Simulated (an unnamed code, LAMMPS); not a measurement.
# Ge in place of Si at several sites of glassy 69SiO2-9K2O-9ZnO-12BaO (mol %) (89 atoms), part 2 of 3

At which site of glassy 69SiO2-9K2O-9ZnO-12BaO (mol %) (89 atoms) does Ge in place of Si cost least, and what about the site decides it?

unnamed code; Kohn-Sham DFT, RPBE, PAW (set soft_2), plane waves.

The cell: 22 Si, 6 K, 3 Zn, 4 Ba and 54 O. The quench rate of 10 K/ps far exceeds what a furnace or splat quench reaches. The network of bonds at the start is that of the classical potential that made the cell. Only the Γ point is sampled, in a cell whose shortest periodic width is 11 Å. The levels lack spin–orbit coupling.

So far. Step 2 (Single point at the start): The r.m.s. force at the start is 1.3 eV/Å. Step 3 (Relaxation): The relaxation converged after 16 steps, 8.47 eV below its start, with a largest force component of 0.048 eV/Å.

## (4) Single point at the relaxed geometry

One more single point at the end of the walk gives the fuller output and checks the residual forces.

input.yaml

```yaml
crystal:
  lattice:
    - [11.12561, 0.0, 0.0]
    - [0.0, 11.12561, 0.0]
    - [0.0, 0.0, 11.12561]
  atoms:
    - { symbol: Si, position: [0.79932, 0.1793, 0.5024] }
    - { symbol: Si, position: [0.64868, 0.94197, 0.22696] }
    - { symbol: Si, position: [0.56622, 0.60482, 0.51043] }
    - { symbol: Si, position: [0.39037, 0.39329, 0.10101] }
    - { symbol: Si, position: [0.82118, 0.34526, 0.73549] }
    - { symbol: Si, position: [0.5389, 0.04062, 0.46216] }
    [... 77 atom lines left out ...]
    - { symbol: O, position: [0.87586, 0.70083, 0.10737] }
    - { symbol: O, position: [0.28943, 0.44454, 0.72877] }
    - { symbol: O, position: [0.89616, 0.07007, 0.50082] }
    - { symbol: O, position: [0.4971, 0.95509, 0.57429] }
    - { symbol: O, position: [0.87587, 0.47088, 0.68184] }
    - { symbol: O, position: [0.21457, 0.08553, 0.56535] }
kpoints:
  mp_grid: { grid: [1, 1, 1] }
hamiltonian:
  xc: rpbe
scf:
  occupations: { method: fixed }
output:
  forces: true
  stress: true
  populations: intrinsic
  dos:
    method: { smearing: { sigma: 0.1 } }
    de: 0.1
    projected: { site_lists: { Ba: [Ba], K: [K], O: [O], Si: [Si], Zn: [Zn] } }
  eigenvalues: true
  write_density: true
  write_potential: true
  volumetric_format: npy
```

Command:

```bash
> dft run input.yaml --threads 4 --pin off --max-ram 8192MiB --backend cpu --events-out ev --progress --plain --runs-dir out
```

Numbers of over 12 decimals in the logs are rounded to 6 here.

The log of the run:

```text
[...]
Crystal: 89 atoms, lattice volume = 1377.119 Å³
Basis set: ecut = 420 eV, 26961 PW (Γ), exchange–correlation on 150×150×150 points (8 copies of the dense FFT grid, shifted against one another)
Bands: 360, of which v1, the nominal top of the filled ones, is band 271 counted from 1 (270 counted from 0)
Symmetry: 1 space group operations
[...]
k-points: 1
[...]
SCF iter   1: F=—  HF=-87954.150944 eV  |F-HF|=—  |Δ(HF+E_count)|=         —  Δρ=4.05e-3  dr2=2.19e-1  ethr=1.77e-3  ⟨swp⟩=5.0  Hψ=1386  notcnv=0  defer=87
[...]
SCF iter  10: F=-87954.128066 eV  HF=-87954.128066 eV  |F-HF|=3.13e-9  |Δ(HF+E_count)|=   2.57e-8  Δρ=8.85e-7  dr2=1.27e-8  ethr=1.85e-11  ⟨swp⟩=8.0  Hψ=2091  notcnv=0
SCF 1 converged in 10 iterations: F = -87954.128066 eV  dr2 = 1.27e-8
[...]
SCF converged after 10 iterations
Free energy (F): -87954.128066 eV
[...]
Internal energy: -87954.128066 eV  (E = F + TS)
E sigma→0 (E₀):  -87954.128066 eV
Fermi energy:    3.905620 eV
[...]
--- Forces (eV/Å), atoms counted from 1 ---
  atom   1  Si     0.00271624     0.00963140     0.00323407
  atom   2  Si     0.01101788     0.01853532    -0.00735525
  atom   3  Si     0.04337072     0.00731461    -0.02826327
  atom   4  Si    -0.00876862     0.00331097    -0.02310782
  atom   5  Si    -0.01265109     0.02033637     0.04033857
  atom   6  Si    -0.00445123    -0.04505036     0.03837731
  atom   7  Si     0.01670645     0.03094176     0.00991338
  atom   8  Si    -0.00678124     0.00916619     0.00127551
  atom   9  Si    -0.02795177     0.01291759     0.02369372
  atom  10  Si    -0.01004585     0.01710007    -0.01834192
  atom  11  Si     0.00654685     0.02471552    -0.00098252
  atom  12  Si     0.04199406     0.02414520     0.02123837
  atom  13  Si    -0.02175749    -0.01264558    -0.01613981
  atom  14  Si     0.00902469    -0.02380452     0.02250191
[...]
atom  88  O      0.02546532    -0.01385524    -0.03490263
  atom  89  O     -0.00517147     0.00727299     0.00264057
  max |Σ_I F_I| component: 5.53e-5 eV/Å
--- Stress (GPa, compression-positive) ---
        1.931540       0.012095       0.004822
        0.012096       0.793492       1.275859
        0.004823       1.275860       2.190823
  P = ⅓ Tr σ = 1.6386 GPa (16.386 kbar)
--- Band table (eV) ---
[...]
--- intrinsic populations: 89 sites ---
  site symbol       q [e]
     0     Si      2.3557
     1     Si      2.3441
     2     Si      2.3248
[...]
88      O      7.1062
  spilling = 0.000000 (of n_electrons = 542.000000)
```

It took 29 s on 4 threads of Arm Neoverse V1, shared host; peak memory 1.8 GiB.

The run gave:

```
free energy                                      : -87954.1281 eV
free energy per atom                             : -988.2486 eV/atom
SCF cycles                                       : 10
pressure                                         : 1.639 GPa
r.m.s. force component                           : 0.0151 eV/Å
longest force                                    : 0.05935 eV/Å
Fermi energy                                     : 3.906 eV
gap (highest filled to lowest empty level) : 3.909 eV
```

Intrinsic-atomic-orbital charges by element:

```tsv
element	coordination	atoms	mean charge (e)	spread	least	most
Ba	all	4	1.85	0.0151	1.83	1.87
K	all	6	0.856	0.0143	0.833	0.876
O	all	54	-0.999	0.106	-1.25	-0.889
Si	all	22	1.68	0.0513	1.60	1.76
Zn	all	3	1.48	0.0062	1.48	1.49
```

Density of states as counts of states in windows of 1 eV (from the Fermi level), total and the larger projections:

```tsv
from (eV)	to (eV)	total	O p	Si p	Zn d	Ba p	K p
-14	-13	0.0	0.0	0.0	0.0	0.0	0.0
-13	-12	1.4	0.0	0.0	0.0	0.0	1.4
-12	-11	32.6	0.3	0.1	0.0	1.9	30.1
-11	-10	26.2	1.1	0.1	0.0	20.7	3.9
-10	-9	7.9	5.1	0.4	0.0	0.1	0.0
-9	-8	10.2	6.8	0.8	0.0	0.1	0.0
-8	-7	15.2	10.7	1.8	0.0	0.1	0.0
-7	-6	22.0	16.5	3.8	0.1	0.0	0.0
-6	-5	24.7	16.6	3.3	3.3	0.0	0.0
-5	-4	43.0	23.1	2.7	14.5	0.1	0.0
-4	-3	61.8	47.1	3.4	7.2	0.2	0.1
-3	-2	61.2	54.0	1.9	1.9	0.2	0.1
-2	-1	52.6	47.9	1.1	1.4	0.1	0.1
-1	0	53.4	49.0	1.2	1.4	0.2	0.1
0	1	1.8	1.7	0.0	0.0	0.0	0.0
1	3	0.0	0.0	0.0	0.0	0.0	0.0
3	4	1.5	0.0	0.0	0.0	0.0	0.0
4	5	0.6	0.0	0.0	0.0	0.0	0.0
```

With fixed occupations the program's Fermi level is the highest filled level; weight inside the gap is the broadening of levels at its edges.

Between -26 and -14 eV lie 116 more states.

The levels nearest the highest filled one (over half full), pooled over k-points and spins:

```tsv
level less the highest filled one (eV)	occupation
-0.356	2
-0.312	2
-0.236	2
-0.214	2
-0.133	2
0	2
3.91	0
5.14	0
5.29	0
5.51	0
5.61	0
5.68	0
```

Valence density in the ac plane at fractional y = 0.621, with atoms of Si and K and Ba and O within 0.2 Å of it. It is the smooth field of the valence electrons, not physical close to the nuclei.

Ten steps, logarithmic in the rise over the least value, from '0' (0.0 e/Å³) to '9' (6.2 e/Å³), each cell a mean:
```
2455431112333443210136656652101
0122111234432233321146655653100
0000013577653344432135666642100
0111124799854344442113454322111
2333334688642223331001111123332
3455433455421011110000000124543
4455443333210000000000000124554
3433334554210000011000000013433
4321236886310001122110000012344
6421136887421112233321000012467
8631124665322333333321000013689
9631013444446665322332100013689
6410012322468996434543210012466
2100123332468986434565310011223
0000123333345653224565311122221
0000012221112222222343210122221
0000011110001245542211000012110
0000000000001478874200000001100
0000000000002578985200000011100
1223210000001367764100000122211
3456542000000134431000001234321
4666663100111111100000011244322
5665664211222222100002333333222
4666653112233333210024566532112
```
Columns run along a (11.1 Å), rows up along c (11.1 Å). Atoms in or near the plane, at fractional coordinates: Si at (0.57, 0.51), Si at (0.28, 0.47), Si at (0.41, 0.92), K at (0.51, 0.23), Ba at (0.76, 0.94), O at (0.43, 0.45), O at (0.98, 0.53).

Electrostatic potential energy in the ac plane at fractional y = 0.621, with atoms of Si and K and Ba and O within 0.2 Å of it. With pseudopotentials it is smooth inside the atoms' cores, unlike the true potential.

Values in eV, 13 rows by 16 columns, each cell a mean:
```
  2  -5  -1   5   6 -12 -37 -21   5   6  -4 -31 -37 -20   4   6
  8   8   7   5 -20 -19 -30 -16   4   7   1 -18 -25  -9   6   8
  8   7   4  -7 -22  -5   4   6   8   9   7   4   3   6   7   6
 -7   2  -3 -33 -21   4   9   9   9   9   8   8   8   7  -4 -21
-15   6   5 -12 -17   6   9   9   7   7   8   9   9   7 -10 -35
 -9   9   9  -4 -17   3   8   5 -15 -22   0   8   9   9   3 -26
 -5  10   7 -13 -39 -23 -17 -20 -29 -38  -5   8   9   8   6 -19
  9  10   8  -5 -28 -14 -16 -15   1  -1   0   8   8   5   5   7
  8   9   9   8   5   6   7   5   3   7   9  10   7   4   3   6
  8   8   8   9   9   8   4 -19 -32  -6   7   9   8   7   6   7
  4   0   2   6   8   8   4 -15 -27  -5   6   8   9   9   9   8
-13 -30 -23   0   7   8   7   6   4   6   6   6   7   8   9   6
-16 -34 -27  -2   6   5   2   4   7   7   3  -9 -13  -1   7   5
```
Columns run along a (11.1 Å; values clipped at the 3rd and 97th percentile), rows up along c (11.1 Å). Atoms in or near the plane, at fractional coordinates: Si at (0.57, 0.51), Si at (0.28, 0.47), Si at (0.41, 0.92), K at (0.51, 0.23), Ba at (0.76, 0.94), O at (0.43, 0.45), O at (0.98, 0.53).

The highest filled and lowest empty levels differ by 3.91 eV (at Γ alone); a semilocal functional tends to put such gaps too low. In a disordered cell it changes from sample to sample, and tail or defect levels can set it. Mean intrinsic-atomic-orbital charges: Ba +1.85, K +0.86, O -1.00, Si +1.68, Zn +1.48 e.

## (5) Ge on a site of Si, site Si17

The site has 4 bonded neighbours (O4) at 1.63 Å on average, by cutoffs that count no bonds between two metal atoms or like ions. The change is made in the relaxed cell and the atoms are relaxed again, with spin allowed.

input.yaml

```yaml
crystal:
  lattice:
    - [11.12561, 0.0, 0.0]
    - [0.0, 11.12561, 0.0]
    - [0.0, 0.0, 11.12561]
  atoms:
    [... atom lines 1 to 13 left out ...]
    - { symbol: Si, position: [0.29509, 0.17667, 0.48868] }
    - { symbol: Si, position: [0.73354, 0.93928, 0.84288] }
    - { symbol: Si, position: [0.40554, 0.60688, 0.9219] }
    - { symbol: Ge, position: [0.34064, 0.30882, 0.72524], spin: 0.6 }
    - { symbol: Si, position: [0.52309, 0.85561, 0.99339] }
    - { symbol: Si, position: [0.95468, 0.32192, 0.97409] }
    - { symbol: Si, position: [0.22869, 0.57626, 0.72621] }
    [... atom lines 21 to 89 left out ...]
magnetization:
  spin_polarized: true
kpoints:
  mp_grid: { grid: [1, 1, 1] }
hamiltonian:
  xc: rpbe
scf:
  occupations: { method: fermi_dirac, width: 0.025 }
  lower_state_search: "off"
output:
  forces: true
  eigenvalues: true
relax:
  f_tol: 0.05
  max_steps: 90
```

The log of the run:

```text
[...]
Crystal: 89 atoms, lattice volume = 1377.119 Å³
Basis set: ecut = 420 eV, 26961 PW (Γ), exchange–correlation on 150×150×150 points (8 copies of the dense FFT grid, shifted against one another)
Bands: 367, of which v1, the nominal top of the filled ones, is band 276 counted from 1 (275 counted from 0)
Symmetry: 1 space group operations
[...]
k-points: 1
[...]
Starting moments: Σ|m| = 3 μB on 5 of 89 sites
[...]
SCF iter   1: F=—  HF=-91657.731368 eV  |F-HF|=—  |Δ(HF+E_count)|=         —  Δρ=4.72e-2 (↑4.24e-2 ↓4.72e-2)  dr2=1.43e2  dr2_m=1.79e0  M=0.000 μB ∫|m|=0.497 μB  β_m=0.30  ethr=3.10e-3  ⟨swp⟩=8.0  Hψ=3852  notcnv=0  defer=148
[...]
spin=Collinear: Resta preconditioning applied to the charge; magnetization (m = ρ↑ − ρ↓) channel mixes plain (no charge-response kernel on spin).
SCF iter   2: F=—  HF=-91629.623442 eV  |F-HF|=—  |Δ(HF+E_count)|=    2.81e1  Δρ=2.76e-2 (↑2.47e-2 ↓2.76e-2)  dr2=5.95e1  dr2_m=9.20e-1  M=0.000 μB ∫|m|=0.346 μB  β_m=0.30  ethr=3.10e-3  ⟨swp⟩=3.0  Hψ=1375  notcnv=0  defer=170
SCF iter   3: F=—  HF=-91613.741588 eV  |F-HF|=—  |Δ(HF+E_count)|=    1.59e1  Δρ=1.44e-2 (↑1.44e-2 ↓1.41e-2)  dr2=1.19e1  dr2_m=4.79e-1  M=0.000 μB ∫|m|=0.271 μB  β_m=0.30  ethr=3.10e-3  ⟨swp⟩=3.0  Hψ=1414  notcnv=0  defer=174
[...]
SCF iter   7: F=—  HF=-91610.942214 eV  |F-HF|=—  |Δ(HF+E_count)|=   3.57e-2  Δρ=1.84e-3 (↑1.82e-3 ↓1.84e-3)  dr2=1.69e-2  dr2_m=3.79e-2  M=0.000 μB ∫|m|=0.103 μB  β_m=0.30  ethr=1.22e-5  ⟨swp⟩=3.0  Hψ=980  notcnv=0  defer=174
[...]
spin-set hold released at iteration 7 (site moments contracting): the magnetisation degrees of freedom join the quasi-Newton model from the next iteration; the mixer history was flushed
SCF iter   8: F=—  HF=-91610.951582 eV  |F-HF|=—  |Δ(HF+E_count)|=   9.37e-3  Δρ=1.35e-3 (↑1.34e-3 ↓1.35e-3)  dr2=1.03e-2  dr2_m=2.04e-2  M=0.000 μB ∫|m|=0.080 μB  β_m=0.65  ethr=3.06e-6  ⟨swp⟩=2.0  Hψ=742  notcnv=0  defer=174
[...]
SCF iter  12: F=-91610.969949 eV  HF=-91610.969973 eV  |F-HF|=2.44e-5  |Δ(HF+E_count)|=   7.63e-5  Δρ=1.66e-5 (↑1.66e-5 ↓1.64e-5)  dr2=1.36e-5  dr2_m=7.00e-8  M=0.000 μB ∫|m|=0.000 μB  ethr=1.13e-8  ⟨swp⟩=24.5  Hψ=5725  notcnv=0
WARN: the starting moments were not kept: the SCF closed with an absolute magnetisation of 3.3e-4 μB, where they sum to 3 μB in size (5 sites). That is at most 0.1 of that sum. Measured as dr2_m measures the in/out step, that magnetisation stands 1.7e-9 eV from none, [...]
SCF 1 converged in 12 iterations: F = -91610.969949 eV  dr2 = 1.36e-5
[...]
relax step   1: F+E_penalty+E_count = -91610.96994898 eV  Δ(F+E_penalty+E_count) = +0.000e0 eV  max|allowed force component| = 5.527e0 eV/Å  Δτ_max = 0.0000 Å  (12 SCF iters, dr2 threshold 6.25e-5 eV, accepted)
[... from here on, the SCF cycles and remarks between the steps are left out ...]
relax step   2: F+E_penalty+E_count = -91611.85507176 eV  Δ(F+E_penalty+E_count) = -8.851e-1 eV  max|allowed force component| = 2.080e0 eV/Å  Δτ_max = 0.0781 Å  (6 SCF iters, dr2 threshold 1.00e-4 eV, accepted)
relax step   3: F+E_penalty+E_count = -91611.94189192 eV  Δ(F+E_penalty+E_count) = -8.682e-2 eV  max|allowed force component| = 8.717e-1 eV/Å  Δτ_max = 0.1756 Å  (6 SCF iters, dr2 threshold 1.00e-4 eV, accepted)
relax step   4: F+E_penalty+E_count = -91612.13067546 eV  Δ(F+E_penalty+E_count) = -1.888e-1 eV  max|allowed force component| = 3.453e-1 eV/Å  Δτ_max = 0.1772 Å  (6 SCF iters, dr2 threshold 1.00e-4 eV, accepted)
relax step   5: F+E_penalty+E_count = -91612.06968757 eV  Δ(F+E_penalty+E_count) = +6.099e-2 eV  max|allowed force component| = 4.841e-1 eV/Å  Δτ_max = 0.1807 Å  (8 SCF iters, dr2 threshold 1.87e-5 eV, rejected (line search))
relax step   6: F+E_penalty+E_count = -91612.17505635 eV  Δ(F+E_penalty+E_count) = -4.438e-2 eV  max|allowed force component| = 1.100e-1 eV/Å  Δτ_max = 0.0821 Å  (9 SCF iters, accepted)
relax step   7: F+E_penalty+E_count = -91612.17084624 eV  Δ(F+E_penalty+E_count) = +4.210e-3 eV  max|allowed force component| = 1.723e-1 eV/Å  Δτ_max = 0.0821 Å  (9 SCF iters, rejected (line search))
relax step   8: F+E_penalty+E_count = -91612.18457362 eV  Δ(F+E_penalty+E_count) = -9.517e-3 eV  max|allowed force component| = 5.300e-2 eV/Å  Δτ_max = 0.0391 Å  (9 SCF iters, accepted)
relax step   9: F+E_penalty+E_count = -91612.18602638 eV  Δ(F+E_penalty+E_count) = -1.453e-3 eV  max|allowed force component| = 4.582e-2 eV/Å  Δτ_max = 0.0124 Å  (8 SCF iters, accepted)
SCF converged after 8 iterations
Magnetization: 0.0000 μB (276.0000 up, 276.0000 down)
Absolute magnetization: 0.0000 μB (∫|ρ↑−ρ↓|, with the PAW one-centre terms)
[...]
Per-site moments (μB) at R_I (Å): [(1.1563640852672412e-9, 0.665701), (5.711350452383572e-10, 0.660227), (-8.313849788820388e-10, 0.658576), (-3.936027809537398e-10, 0.653289), (1.8537668772434995e-9, 0.661485), [...]
Free energy (F): -91612.186026 eV
[...]
Internal energy: -91612.186026 eV  (E = F + TS)
E sigma→0 (E₀):  -91612.186026 eV
Fermi energy:    5.756955 eV
[...]
Σ components = -91612.186026   (vs F -91612.186026, Δ=0.00e0)
--- Forces (eV/Å), atoms counted from 1 ---
  atom   1  Si    -0.01003722     0.00098423     0.00832260
  atom   2  Si    -0.00426116    -0.00074626     0.00792596
  atom   3  Si    -0.00537395     0.00089920     0.00244749
  atom   4  Si     0.00416618     0.00630072     0.00318890
[...]
atom  89  O     -0.00936497    -0.01223882     0.00873916
  max |Σ_I F_I| component: 8.75e-5 eV/Å
--- Band table (eV) ---
[...]
--- Relaxed structure (9 steps of the walk, 7 accepted, 0 SCFs on fresh bases) ---
  F+E_penalty+E_count = -91612.18602638 eV   max|allowed force component| = 4.582e-2 eV/Å
  atoms:
    - { symbol: Si, position: [0.797075, 0.179675, 0.501847] }
    - { symbol: Si, position: [0.649636, 0.939599, 0.226841] }
    - { symbol: Si, position: [0.565812, 0.603904, 0.511563] }
    - { symbol: Si, position: [0.389940, 0.395381, 0.100601] }
[...]
- { symbol: O, position: [0.212951, 0.094983, 0.566730] }
```

Wall time 5.8 min (4 threads); peak memory 3 GiB.

The program notes that starting moments were not kept.

The relaxation converged after 9 steps, 1.22 eV below its start, with a largest force component of 0.046 eV/Å.

A closer look about the Ge atom, after relaxation: 11 atoms, nearest first, numbered in the order of the input, with positions taken from that point.

```tsv
atom	x	y	z	distance (Å)	bonds
Ge17	0.00	0.00	0.00	0.00	4
O85	-0.52	1.66	0.07	1.74	2
O71	0.28	-0.30	-1.69	1.74	2
O61	-0.83	-1.11	1.09	1.77	3
O69	1.67	0.15	0.59	1.78	3
Si22	2.48	1.55	0.34	2.95	4
Si14	-0.49	-1.38	-2.67	3.05	4
Si10	-1.44	-0.96	2.68	3.19	4
O89	-1.42	-2.29	-1.73	3.20	3
Si20	-1.25	3.09	0.04	3.33	4
O43	2.39	2.20	-1.15	3.44	2
```

The column of bonds counts only the pairs O-Si within 2.08 Å, O-K within 3.48 Å, O-Ba within 3.29 Å, O-Zn within 2.50 Å, O-Ge within 2.17 Å; other neighbours, such as metal atoms beside each other in a compound, aren't counted, and periodic images can show an atom twice.

The largest move is 0.23 Å, by O71.

## (6) Ge on a site of Si, site Si1

The site has 4 bonded neighbours (O4) at 1.66 Å on average. 

Input and log are left out; they have the form of those shown for this kind of step.

It took 7.3 min on 4 threads of Arm Neoverse V1, shared host; peak memory 3 GiB.

The relaxation converged after 11 steps, 1.08 eV below its start, with a largest force component of 0.049 eV/Å.

(Part 2 of 3 ends here.)

[Logs are printed without paths, hosts, clocks, repeated set-up lines and the standing remarks that a program may print on its own settings, such as how far it seeks lower states.]

[Hosts, paths, dates, database ids (printed as entryN), source tags and the programs' standing remarks are cut or masked in the printed files.]
